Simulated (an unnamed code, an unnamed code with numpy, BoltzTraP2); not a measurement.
# SnI2 (invented, fluorite type): Seebeck coefficient, 300 K against p-type doping, fitted and tested on a withheld row

System: SnI2 (invented, fluorite type), 1 Sn and 2 I in the cell, space group Fm-3m. Cell as run: a = 5.438, b = 5.438, c = 5.438 Å, angles 60.0, 60.0, 60.0°, 3 atoms. From the study “SnI2 (invented, fluorite type): band edges, effective masses and transport”.

Method: DFT PBEsol, scalar-relativistic, plane waves, PAW (unnamed code). Settings shared by all rows: cutoff 420 eV. Semilocal functionals usually give gaps that are too small, and light masses that are too light along with them. Spin–orbit coupling is left out, which can shift and split bands of the heavier elements. The structure was built on a prototype and is not known to exist; its stability against other structures was not tested.

Boltzmann transport in rigid bands with a constant relaxation time, without phonon drag. Mean of the diagonal.

Computed values, one withheld:

| p-type doping (cm⁻³) | Seebeck coefficient, 300 K (μV/K) |
| --- | --- |
| 1.000e17 | 818.2 |
| 1.000e18 | 619.8 |
| 3.000e18 | ? |
| 1.000e19 | 422.0 |
| 3.000e19 | 328.5 |
| 1.000e20 | 228.8 |
| 3.000e20 | 145.1 |
| 1.000e21 | 76.1 |

**Question.** Choose a law, fit it, and give the withheld Seebeck coefficient, 300 K (p-type doping = 3.000e18 cm⁻³).

**Law.** For a non-degenerate semiconductor the Seebeck coefficient moves by (k/e) ln 10 = 198 μV/K for each decade of carriers, a straight line in log10 n. Only rows with |S| over 200 μV/K (a picked bound, near the onset of degeneracy) and past any maximum of |S| are used. In symbols, S = c0 + c1 log10 n, with Seebeck coefficient, 300 K in μV/K.

**Fit.** Least squares on 5 rows: the means are 18.6954 for log10 n and 483.46 for the value; the sums about the means are Sxx = 5.76362 and Sxy = -1134.4. So c1 = Sxy/Sxx = -196.82 and c0 = 483.46 − c1 × 18.6954 = 4163.09.

| p-type doping (cm⁻³) | log10 n | computed | fit | computed − fit |
| --- | --- | --- | --- | --- |
| 1.000e17 | 17 | 818.2 | 817.15 | 1.05 |
| 1.000e18 | 18 | 619.8 | 620.33 | -0.53 |
| 1.000e19 | 19 | 422.0 | 423.51 | -1.51 |
| 3.000e19 | 19.477 | 328.5 | 329.63 | -1.13 |
| 1.000e20 | 20 | 228.8 | 226.69 | 2.11 |

The slope is -197 μV/K a decade, 99 % of the non-degenerate 198.

**Prediction.** At p-type doping = 3.000e18 cm⁻³, log10 n = 18.477, so the law predicts 526.45 μV/K. The computed value is 525.3 μV/K, 1.15 below the prediction (0.2 % of it). The row lies between fitted rows, so this is an interpolation. The miss is about equal to the rms residual of the fit, 1.37.

Measured cost of this study's runs, whether or not they are used above (unnamed code, PBEsol, SnI2, 3 atoms, cutoff 420 eV), all on 2 threads of Arm Neoverse V2, shared host:

| run | k-mesh | dense mesh | runs | wall time |
| --- | --- | --- | --- | --- |
| SCF | 4×4×4 | – | 1 | 1.1 s |
| cell relaxation | 6×6×6 | – | 2 | 4.4 to 6.3 s each |
| SCF, dense-mesh levels and bands, from a saved state | 6×6×6 | 14×14×14 | 1 | 12 s |
| SCF and states at listed k-points, from a saved state | 6×6×6 | – | 3 | 3.5 to 14 s each |

[Hosts, paths, dates, database ids (printed as entryN), source tags and the programs' standing remarks are cut or masked in the printed files.]
